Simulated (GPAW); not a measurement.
# Calculated records

## STM contrast on Ti2NS2 MXene monolayer

The cell holds 5 atoms: 2 S, 2 Ti and 1 N. Cell: a = 3.161 Å, b = 3.161 Å, c = 21.464 Å, α = 90.0°, β = 90.0°, γ = 120.0°. Vacuum lies along c.

```
method                              : GPAW, PAW setups; slab in vacuum (and 1 further level or step)
program                             : GPAW 26.7.0
settings of one run                 : mode pw, cutoff 500 eV, PBE, k mesh (12, 12), fermi-dirac smearing, smearing width 0.05 eV, nbands 160, dipole on, probe 5.8 Å, height 3 Å, vac 8 Å, STM (-1.5, 2) V
cost                                : 2 runs, 14 min in all on 1 thread of Arm Neoverse V2, shared host (the runs of this entry)
notes                               : The cell holds an odd number of electrons, so without spin polarisation it must come out metallic and without a moment, whatever its true state. The layer’s cell and atoms come from the relaxation; spin-orbit coupling and temperature are left out.
work function, upper and lower face : 5.733 and 5.751 eV
dipole along the normal             : 8.5e-4 e Å
corrugation at -1.5 V               : 0.354 Å
corrugation at 2 V                  : 0.201 Å
```

The corrugation at constant current is largest at -1.5 V, where the tip height varies by 0.35 Å over the cell. Negative sample bias images filled states, positive bias empty ones. The images are of Tersoff-Hamann type: an s-wave tip, no tip-sample forces, heights closer than in a microscope.

[Logs are printed without paths, hosts, clocks, repeated set-up lines and the standing remarks that a program may print on its own settings, such as how far it seeks lower states.]

[Hosts, paths, dates, database ids (printed as entryN), source tags and the programs' standing remarks are cut or masked in the printed files.]
